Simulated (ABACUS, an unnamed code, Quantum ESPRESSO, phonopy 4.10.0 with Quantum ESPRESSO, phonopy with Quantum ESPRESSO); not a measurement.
## Cs3TeCl (Pm-3m): zone-centre modes from displaced atoms

Is this structure of Cs3TeCl (Pm-3m) stable at the zone centre?

Main program and level: Quantum ESPRESSO 7.5; DFT LDA, scalar-relativistic, plane waves, PseudoDojo norm-conserving pseudopotentials (first level).

Most raw output is cut from this account.

The structure was built from a prototype and need not be the compound's stable phase.

## (1) Starting point

Symmetry: Pm-3m, No. 221, cubic system. The conventional cell has a = 7.372 Å, b = 7.372 Å, c = 7.372 Å, α = 90.00°, β = 90.00°, γ = 90.00°. Te has 6 Cs at 3.69 Å nearest. Nearest to Cs lie 2 Te at 3.69 Å. Farther neighbours and most contacts between anions are not listed.

As a file:

```cif
data_structure
_symmetry_space_group_name_H-M 'P 1'
_symmetry_Int_Tables_number 1
_cell_length_a 7.3720
_cell_length_b 7.3720
_cell_length_c 7.3720
_cell_angle_alpha 90.000
_cell_angle_beta 90.000
_cell_angle_gamma 90.000
_cell_volume 400.64
loop_
_atom_site_label
_atom_site_type_symbol
_atom_site_fract_x
_atom_site_fract_y
_atom_site_fract_z
_atom_site_occupancy
Cl1 Cl 0.00000 0.00000 0.00000 1
Te2 Te 0.50000 0.50000 0.50000 1
Cs3 Cs 0.50000 0.50000 0.00000 1
Cs4 Cs 0.50000 0.00000 0.50000 1
Cs5 Cs 0.00000 0.50000 0.50000 1
```

## (2) A probe with smearing

A cheap run with smearing and empty bands tells whether the crystal has a gap, which sets the smearing width and the k meshes later on.

This step: DFT LDA, scalar-relativistic, plane waves, PAW; PAW set soft_1 (unnamed code).

input.yaml reads:

```yaml
crystal:
  lattice:
    - [7.372, 0.0, 0.0]
    - [0.0, 7.372, 0.0]
    - [0.0, 0.0, 7.372]
  atoms:
    - { symbol: Cl, position: [0.0, 0.0, 0.0] }
    - { symbol: Te, position: [0.5, 0.5, 0.5] }
    - { symbol: Cs, position: [0.5, 0.5, 0.0] }
    - { symbol: Cs, position: [0.5, 0.0, 0.5] }
    - { symbol: Cs, position: [0.0, 0.5, 0.5] }
kpoints:
  mp_grid: { grid: [4, 4, 4] }
hamiltonian:
  xc: lda
  pseudopotentials: { kind: paw, paw: { folder: soft_1 }, xc_functional: pbe }
scf:
  occupations: { method: gaussian, width: 0.1 }
output:
  forces: true
  stress: true
  eigenvalues: true
```

Command:

```sh
> dft run input.yaml --threads 2 --pin off --max-ram 5120MiB --backend cpu --events-out ev --progress --plain --runs-dir out
```

Elapsed: 5.1 s, on 2 threads of Intel Xeon Platinum 8488C (Sapphire Rapids), shared host; peak memory 0.62 GiB.

Numbers from this step:

| Item | Value |
| --- | --- |
| pressure | -0.8432 GPa |
| gap on the k-mesh | 1.284 eV |
| volume per atom | 80.13 Å³ |

A gap of 1.3 eV opens on this mesh, so the crystal is taken as an insulator; the start stands at -0.84 GPa.

## (3) The level's own cell, ABACUS LDA

A level has its own equilibrium cell, which is sought here. Plane waves with PseudoDojo NC potentials: the basis doesn't move with the atoms and converges with the cutoff.

This step: DFT LDA, scalar-relativistic, plane waves, PseudoDojo norm-conserving pseudopotentials (ABACUS 3.10.1).

relax.py reads:

```python
import os
import numpy as np
from ase.io import read, write
import re
import subprocess
from ase.calculators.calculator import Calculator, all_changes
from ase.data import atomic_masses, atomic_numbers
from ase.units import Bohr, GPa
from ase.constraints import FixSymmetry
from ase.optimize import BFGS
from ase.filters import FrechetCellFilter

INPUT = """INPUT_PARAMETERS
calculation scf
basis_type pw
dft_functional lda
ecutwfc 86.0
pseudo_dir ../pseudo
smearing_method gauss
smearing_sigma 0.002
scf_thr 1e-10
scf_nmax 200
mixing_type broyden
mixing_beta 0.5
symmetry 1
cal_force 1
cal_stress 1
"""
KPT = "K_POINTS\n0\nGamma\n4 4 4 0 0 0\n"


class Abacus(Calculator):
    implemented_properties = ['energy', 'free_energy', 'forces', 'stress']

    def calculate(self, atoms=None, properties=None, system_changes=all_changes):
        super().calculate(atoms, properties, system_changes)
        a, d = self.atoms, self.directory
        elements = list(dict.fromkeys(a.symbols))
        stru = 'ATOMIC_SPECIES\n' + ''.join(f'{e} {atomic_masses[atomic_numbers[e]]:.4f} {e}.upf\n' for e in elements)
        stru += f'\nLATTICE_CONSTANT\n{1 / Bohr:.10f}\n\nLATTICE_VECTORS\n' + ''.join('%.10f %.10f %.10f\n' % tuple(v) for v in a.cell)
        stru += '\nATOMIC_POSITIONS\nDirect\n'
        for e in elements:
            x = a.get_scaled_positions(wrap=False)[a.symbols == e]
            stru += f'\n{e}\n0.0\n{len(x)}\n' + ''.join('%.10f %.10f %.10f 1 1 1\n' % tuple(v) for v in x)
        os.makedirs(d, exist_ok=True)
        for name, text in (('INPUT', INPUT), ('KPT', KPT), ('STRU', stru)):
            open(f'{d}/{name}', 'w').write(text)
        subprocess.run('abacus > abacus.out', shell=True, cwd=d, check=True)
        log = open(f'{d}/OUT.ABACUS/running_scf.log').read()
        if 'convergence has not been achieved' in log:
            raise RuntimeError('SCF not converged')
        rows = lambda head, n, k: np.array([l.split()[-3:] for l in log.split(head)[-1].split('\n') if len(l.split()) == k and re.search(r'\d\.\d', l)][:n], float)
        self.results['energy'] = self.results['free_energy'] = float(re.findall(r'!FINAL_ETOT_IS\s+(\S+)', log)[-1])
        self.results['forces'] = rows('TOTAL-FORCE (eV/Angstrom)', len(a), 4)
        if 'TOTAL-STRESS' in log:
            self.results['stress'] = -rows('TOTAL-STRESS (KBAR)', 3, 3).flat[[0, 4, 8, 5, 2, 1]] * 0.1 * GPa


def calculator(label):
    return Abacus(directory=label)

atoms = read('POSCAR')
atoms.set_constraint(FixSymmetry(atoms, symprec=1e-3))
atoms.calc = calculator('relax')
opt = BFGS(FrechetCellFilter(atoms), trajectory='relax.traj')
if not opt.run(fmax=0.002, steps=80):
    raise RuntimeError('relaxation not converged')
print('cell', atoms.cell.cellpar().round(4), 'volume per atom', round(atoms.get_volume() / len(atoms), 4))
```

POSCAR reads:

```
Cl Te Cs
 1.0000000000000000
     7.3719999999999999    0.0000000000000000    0.0000000000000000
     0.0000000000000000    7.3719999999999999    0.0000000000000000
     0.0000000000000000    0.0000000000000000    7.3719999999999999
 Cl  Te  Cs 
   1   1   3
Direct
  0.0000000000000000  0.0000000000000000  0.0000000000000000
  0.4999999999999999  0.4999999999999999  0.4999999999999999
  0.4999999999999999  0.4999999999999999  0.0000000000000000
  0.4999999999999999  0.0000000000000000  0.4999999999999999
  0.0000000000000000  0.4999999999999999  0.4999999999999999
```

Command:

```sh
> OMP_NUM_THREADS=2 python relax.py
```

The run was cut off at its time limit.

The time allotted to this level ran out, so this level gives no phonons.

## (4) Forces on displaced atoms, Quantum ESPRESSO LDA

At the zone centre all cells move alike, so single atoms of the unit cell are moved, by 0.03 Å along the few directions that symmetry leaves unlike. Plane waves with PseudoDojo NC potentials: the basis doesn't move with the atoms and converges with the cutoff. No relaxation ended before, so this is the starting cell.

This step: DFT LDA, scalar-relativistic, plane waves, PseudoDojo norm-conserving pseudopotentials (Quantum ESPRESSO 7.5).

forces.py reads:

```python
import os
import numpy as np
from ase.io import read, write
from ase.calculators.espresso import Espresso, EspressoProfile
from glob import glob

def calculator(label):
    return Espresso(profile=EspressoProfile(command='mpirun -n 2 pw.x -nk 2', pseudo_dir=os.path.abspath('pseudo')), directory=label,
                    pseudopotentials={'Cl': 'Cl.upf', 'Te': 'Te.upf', 'Cs': 'Cs.upf'}, kpts=(4, 4, 4),
                    input_data=dict(ecutwfc=68.0, ecutrho=272.0, occupations='smearing', smearing='gaussian', degauss=0.002, conv_thr=1e-10,
                                    mixing_beta=0.7, electron_maxstep=200, tprnfor=True, tstress=False))

forces = []
for name in sorted(glob('POSCAR-*')):
    atoms = read(name, format='vasp')
    atoms.calc = calculator(name.replace('POSCAR', 'disp'))
    forces.append(atoms.get_forces())
    print(name, 'energy', round(atoms.get_potential_energy(), 6), 'eV  largest force', round(float(abs(forces[-1]).max()), 5), 'eV/A', flush=True)
np.save('forces.npy', np.array(forces))
```

POSCAR is that of step 3.

displace.py reads:

```python
import phonopy
from phonopy.interface.calculator import read_crystal_structure, write_supercells_with_displacements

cell, info = read_crystal_structure('POSCAR', interface_mode='vasp')
ph = phonopy.Phonopy(cell, supercell_matrix=[1, 1, 1], primitive_matrix='P')
ph.generate_displacements(distance=0.03)
write_supercells_with_displacements('vasp', ph.supercell, ph.supercells_with_displacements)
ph.save('phonopy_disp.yaml')
print(len(ph.supercells_with_displacements), 'displaced supercells of', len(ph.supercell), 'atoms')
```

Command:

```sh
> python displace.py
> python forces.py
```

Hardware: 2 MPI ranks.

The largest force components lie between 0.0082 and 0.049 eV/Å.

## (5) Force constants by phonopy, Quantum ESPRESSO LDA

Forces over shifts give the constants, symmetry fills in the rest, and the drift of the forces is removed so that the acoustic modes vanish at Γ.

phonons.py reads:

```python
import numpy as np
import phonopy

ph = phonopy.load('phonopy_disp.yaml', produce_fc=False, is_nac=False)
f = np.load('forces.npy')
ph.forces = f - f.mean(axis=1, keepdims=True)
ph.produce_force_constants()
ph.symmetrize_force_constants()
ph.run_qpoints([[0, 0, 0]])
print('THz', np.round(ph.qpoints.frequencies[0], 3))
ph.set_irreps([0, 0, 0], degeneracy_tolerance=0.05)
ph.show_irreps()
```

Command:

```sh
> python phonons.py
```

Numbers from this step:

```yaml
highest_optical_zone_centre_mode_no_lo_to_term: 80.44 cm⁻¹
lowest_optical_zone_centre_mode: -54.28 cm⁻¹
```

No LO-TO term; unit eigenvectors of the mass-weighted matrix. Modes at Γ, with each element's share of the kinetic energy (negative means imaginary):

```tsv
mode	frequency (cm⁻¹)	symmetry	Cl %	Te %	Cs %
1	-54.3	T1u	79	1	20
2	-54.3	T1u	79	1	20
3	-54.3	T1u	79	1	20
4	-15.0	T2u	0	0	100
5	-15.0	T2u	0	0	100
6	-15.0	T2u	0	0	100
7	0.0	T1u	6	23	71
8	0.0	T1u	6	23	71
9	0.0	T1u	6	23	71
10	41.3	T1u	14	29	56
11	41.3	T1u	14	29	56
12	41.3	T1u	14	29	56
13	80.4	T1u	0	47	53
14	80.4	T1u	0	47	53
15	80.4	T1u	0	47	53
```

Displacements in mode 2 (-54.3 cm⁻¹), the largest set to 1:
```
Cl1  0.00 -0.02  1.00
Te2  0.00  0.00  0.06
Cs3  0.00  0.00  0.04
Cs4  0.00  0.00 -0.18
Cs5  0.00  0.00 -0.18
```

Displacements in mode 15 (80.4 cm⁻¹), the largest set to 1:
```
Cl1  0.00  0.00  0.00
Te2  0.00  0.24 -0.96
Cs3  0.00  0.01  1.00
Cs4  0.00 -0.25 -0.04
Cs5  0.00  0.01 -0.04
```

The lowest optical mode at Γ is imaginary, 54i cm⁻¹.

## (6) Summary of results

* highest optical zone-centre mode (no LO-TO term) (first level): 80.4 cm⁻¹

In words: With Quantum ESPRESSO LDA the optical modes of Cs3TeCl at the zone centre run from 54i to 80 cm⁻¹, so the structure is a saddle point at this level. Without the LO-TO term the highest polar mode is the transverse one. No phonons were obtained from ABACUS LDA. No LO-TO term was added to the displaced-cell results, so polar modes near Γ lack their splitting. These are harmonic frequencies in the cell as listed, which was not relaxed: anharmonic shifts and linewidths are left out, and soft modes can hang on that cell. Spin-orbit coupling is left out, which can matter for the heavy elements here. The unnamed code's run uses PAW files made for PBE under another functional. The structure is a hypothetical one, built on a prototype.

[Host names and launcher messages were left out of these logs when they were recorded.]

[Logs are printed without paths, hosts, clocks, repeated set-up lines and the standing remarks that a program may print on its own settings, such as how far it seeks lower states.]

[Hosts, paths, dates, database ids (printed as entryN), source tags and the programs' standing remarks are cut or masked in the printed files.]
